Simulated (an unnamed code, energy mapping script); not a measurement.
# MnSb in the zinc-blende structure: a spin model with pencil and paper

Given the energies of a few magnetic orders of MnSb in the zinc-blende structure, solve for the couplings by hand and predict the energy of an order left out.

Calculated with the unnamed code; PBE with U = 6 eV on Mn d, ortho-atomic projectors; plane waves, U on orthogonalised atomic orbitals unless named otherwise, collinear spin, no spin–orbit coupling.

## (1) Starting point

Symmetry: F-43m, No. 216, cubic system. The conventional cell has a = 6.279 Å, b = 6.279 Å, c = 6.279 Å, α = 90.00°, β = 90.00°, γ = 90.00°. Nearest to Mn lie 4 Sb at 2.72 Å. Nearest to Sb lie 4 Mn at 2.72 Å. zincblende prototype, lattice guessed from radii. Farther neighbours are not listed.

As a file:

```cif
data_structure
_symmetry_space_group_name_H-M 'F-43m'
_symmetry_Int_Tables_number 216
_cell_length_a 6.2793
_cell_length_b 6.2793
_cell_length_c 6.2793
_cell_angle_alpha 90.000
_cell_angle_beta 90.000
_cell_angle_gamma 90.000
_cell_volume 247.59
loop_
_atom_site_label
_atom_site_type_symbol
_atom_site_symmetry_multiplicity
_atom_site_Wyckoff_symbol
_atom_site_fract_x
_atom_site_fract_y
_atom_site_fract_z
_atom_site_occupancy
Mn1 Mn 4 a 0.00000 0.00000 0.00000 1
Sb1 Sb 4 d 0.25000 0.25000 0.75000 1
```

This cell was built for the study (zincblende prototype, lattice guessed from radii), not taken from an experiment; the compound need not form in this structure.

The cell was relaxed beforehand in the unnamed code under PBEsol with U = 4 eV on Mn d, ortho-atomic projectors, from parallel moments.

## (2) Two of the runs

The parallel order and one order with opposed moments, in one cell and on one mesh:

The input, input.yaml:

```yaml
crystal:
  lattice:
    - [0.0, -3.139640117, -3.139640117]
    - [-3.139640117, 0.0, -3.139640117]
    - [3.139640117, 3.139640117, -6.279280234]
  atoms:
    - { symbol: Mn, position: [0.5, 0.5, 0.5], spin: 3.5 }
    - { symbol: Mn, position: [0.0, 0.0, 0.0], spin: 3.5 }
    - { symbol: Sb, position: [0.125, 0.125, 0.625] }
    - { symbol: Sb, position: [0.625, 0.625, 0.125] }
magnetization:
  spin_polarized: true
kpoints:
  mp_grid: { grid: [11, 11, 11] }
hamiltonian:
  xc: pbe
  hubbard:
    sites:
      - { species: Mn, l: d, u_eff: 6.0 }
      - { site: 0, l: d, u_eff: 6.0, starting_ns: [{ spin: up, occupation_matrix: mn1_major }, { spin: down, occupation_matrix: mn1_minor }] }
      - { site: 1, l: d, u_eff: 6.0, starting_ns: [{ spin: up, occupation_matrix: mn1_major }, { spin: down, occupation_matrix: mn1_minor }] }
    projectors: ortho-atomic
    occupation_matrices:
      mn1_major:
        matrix:
          - [0.996, 0.0, 0.0, 0.0, 0.0]
          - [0.0, 0.987, 0.0, 0.0, 0.0]
          - [0.0, 0.0, 0.987, 0.0, 0.0]
          - [0.0, 0.0, 0.0, 0.996, 0.0]
          - [0.0, 0.0, 0.0, 0.0, 0.987]
      mn1_minor:
        matrix:
          - [0.023, 0.0, 0.0, 0.0, 0.0]
          - [0.0, 0.078, 0.0, 0.0, 0.0]
          - [0.0, 0.0, 0.078, 0.0, 0.0]
          - [0.0, 0.0, 0.0, 0.023, 0.0]
          - [0.0, 0.0, 0.0, 0.0, 0.078]
scf:
  occupations: { method: fermi_dirac, width: 0.1 }
output:
  eigenvalues: true
```

Started as:

```
$ dft run input.yaml --threads 4 --pin off --max-ram 8192MiB --backend cpu --events-out ev --progress --plain --runs-dir out
```

Numbers of over 12 decimals in the logs are rounded to 6 here.

The program printed:

```text
Engine: dft, aarch64-unknown-linux-gnu
Pseudopotentials: kind: paw
Pseudopotential: Mn, paw, valence charge 15, recommended cutoff 420 eV (normal), Mn.paw
Pseudopotential: Sb, paw, valence charge 15, recommended cutoff 420 eV (normal), Sb.paw
Functional definition: PBE
  parameter kappa = 0.804
  parameter beta = 0.066725
  exchange = pbe_x(kappa = kappa, mu = beta*pi^2/3)
[...]
k-point 0 ↑: bands = [... 26 lower, 0.3999, 0.4567, 0.4567, 1.0935, 3.1443, 7.6956, 7.6956, 8.8991, ... 7 higher]
  k-point 1 ↑: bands = [... 26 lower, 0.3994, 0.4538, 0.4538, 1.0303, 3.2653, 7.7136, 7.7136, 8.5581, ... 7 higher]
  k-point 2 ↑: bands = [... 26 lower, 0.3982, 0.4457, 0.4457, 0.8794, 3.5886, 7.7670, 7.7670, 7.9312, ... 7 higher]
  k-point 145 ↓: bands = [... 26 lower, 9.1855, 9.4432, 9.8778, 9.9477, 10.0808, 10.1626, 10.4620, 10.5243, ... 7 higher]
Occupation matrices written to <dir>
[key lines of the parts left out:]
SCF converged after 14 iterations
Magnetization: 8.0595 μB (34.0297 up, 25.9703 down)
Free energy (F): -20761.926245 eV
Fermi energy:    6.754106 eV
```

Wall time 61 s (4 threads of Arm Neoverse V1, shared host); peak memory 1.3 GiB.

input.yaml: that of step 2 with these lines changed.

```diff
@@ -7,3 +7,3 @@
     - { symbol: Mn, position: [0.5, 0.5, 0.5], spin: 3.5 }
-    - { symbol: Mn, position: [0.0, 0.0, 0.0], spin: 3.5 }
+    - { symbol: Mn, position: [0.0, 0.0, 0.0], spin: -3.5 }
     - { symbol: Sb, position: [0.125, 0.125, 0.625] }
@@ -20,3 +20,3 @@
       - { site: 0, l: d, u_eff: 6.0, starting_ns: [{ spin: up, occupation_matrix: mn1_major }, { spin: down, occupation_matrix: mn1_minor }] }
-      - { site: 1, l: d, u_eff: 6.0, starting_ns: [{ spin: up, occupation_matrix: mn1_major }, { spin: down, occupation_matrix: mn1_minor }] }
+      - { site: 1, l: d, u_eff: 6.0, starting_ns: [{ spin: up, occupation_matrix: mn1_minor }, { spin: down, occupation_matrix: mn1_major }] }
     projectors: ortho-atomic
```

The program printed:

```text
[...]
Crystal: 4 atoms, lattice volume = 123.794 Å³
Basis set: ecut = 420 eV, 2437 PW (Γ)
Bands: 41, of which v1, the nominal top of the filled ones, is band 30 counted from 1 (29 counted from 0)
Symmetry: 6 space group operations
[...]
k-points: 146 of 1331 (time reversal used)
[...]
Starting moments: Σ|m| = 7 μB on 2 of 4 sites
[...]
k-point 0 ↑: bands = [... 26 lower, 6.5397, 6.5397, 7.4683, 8.0561, 8.0561, 9.8929, 10.2957, 10.2957, ... 7 higher]
  k-point 1 ↑: bands = [... 26 lower, 6.5400, 6.5400, 7.3477, 8.0540, 8.0540, 9.9104, 10.2982, 10.2982, ... 7 higher]
  k-point 2 ↑: bands = [... 26 lower, 6.5408, 6.5408, 7.0285, 8.0483, 8.0483, 9.9570, 10.3048, 10.3048, ... 7 higher]
  k-point 145 ↓: bands = [... 26 lower, 3.9433, 4.7933, 5.4886, 6.2585, 6.3731, 9.4211, 9.8326, 10.1481, ... 7 higher]
Occupation matrices written to <dir>
[key lines of the parts left out:]
SCF converged after 14 iterations
Magnetization: 0.0000 μB (30.0000 up, 30.0000 down)
Free energy (F): -20761.679037 eV
Fermi energy:    6.787056 eV
```

Wall time 31 s (4 threads); peak memory 1.2 GiB; 2 min of CPU time.

At zero occupation width the energies are -20761.89390 and -20761.62651 eV for 2 Mn atoms, so ΔE = 1000 × (-20761.62651 − (-20761.89390)) / 2 = 133.70 meV a magnetic atom.

## (3) The orders used, and who is opposed

Each order is measured in this way from the parallel run of its own cell. n counts, for a mean magnetic atom, the neighbours of each shell whose moment is opposed.

| order | ΔE (meV) | n at 4.44 Å (of 12) | n at 6.28 Å (of 6) |
| --- | --- | --- | --- |
| compensated +− in cell A | 133.70 | 6 | 6 |
| compensated +− in cell B | 175.80 | 8 | 0 |
| uncompensated ++− in cell C | ? | 6.67 | 2.67 |

Wanted: the couplings, and ΔE of the order “uncompensated ++− in cell C”.

## (4) The equations

With E = −Σ J e·e over ordered pairs of unit vectors, an atom's energy is −Σ J (z − 2n), since each opposed neighbour turns +1 into −1. Against the parallel order, ΔE = 2 Σ n J:

- 12 J₁ + 12 J₂ = 133.70
- 16 J₁ = 175.80

Cramer's rule: the determinant of the left side is D = -192; with the column of each J replaced by the energies it is D₁ = -2110 and D₂ = -29.60. So J₁ = 11.0 meV and J₂ = 0.154 meV.

## (5) The order left out

ΔE = 13.34 × (11.0) + 5.34 × (0.154) = 147.40 meV.

## (6) Mean-field temperature

In the lowest order (parallel) a spin feels the field h = 2 J₀ m with J₀ = Σ J (z − 2n) = (11.0) × (12) + (0.154) × (6) = 132.8 meV. For classical unit spins m ≈ h/3k_BT near the transition, so k_BT = 2 J₀/3 and T = 2 × 132.8 / (3 × 0.08617) = 1027 K.

## (7) Results

| Property | Result |
| --- | --- |
| J₁, Mn–Mn at 4.44 Å | 11.0 meV |
| J₂, Mn–Mn at 6.28 Å | 0.154 meV |
| ΔE predicted for the withheld order | 147 meV |
| ΔE of the withheld run | 157 meV |
| mean-field temperature by hand | 1027 K |

**Reading.** The hand solution predicts 147.40 meV and the withheld run gave 156.75 meV, a miss of 9.36 meV on a scale of 176 meV. Farther shells, terms beyond the Heisenberg form or the mesh can cause that. A least-squares fit to all 4 orders gives 11.2 and 0.158 meV. The least-squares couplings give 1052 K in mean field and 794 K by Monte Carlo, which keeps the fluctuations. Every order is gapless on its mesh at this level, so a short model of fixed moments is a rougher picture than for an insulator. This set was picked because its moments stay put and its equations are well conditioned; many sets are less well behaved. Shells left out of the hand model add to these values wherever the orders used reverse them, so each J is partly a sum. A fit with one more shell, at 7.69 Å, gives 12, 0.12 and -0.17 meV and 1050 K in mean field. The cell was built from a prototype and relaxed; a distortion that needs a larger cell, or another structure that the compound may prefer, is not captured.

1 further run of the session is left out of this account and of its counts and ranges: runs hit by known faults of a program or its files, repeats, responses too ill-conditioned to give a U, cells squeezed past sense, harmless faults, or fits whose shells could not be counted again from the structure.

[Logs and program files are shortened in this print: banners, set-up blocks, solver, clock and traceback lines can be left out without a mark of their own.]

[Logs are printed without paths, hosts, clocks, repeated set-up lines and the standing remarks that a program may print on its own settings, such as how far it seeks lower states.]

[Hosts, paths, dates, database ids (printed as entryN), source tags and the programs' standing remarks are cut or masked in the printed files.]

[Where a cell is said to come from a database of computed structures, the database is the Materials Project.]
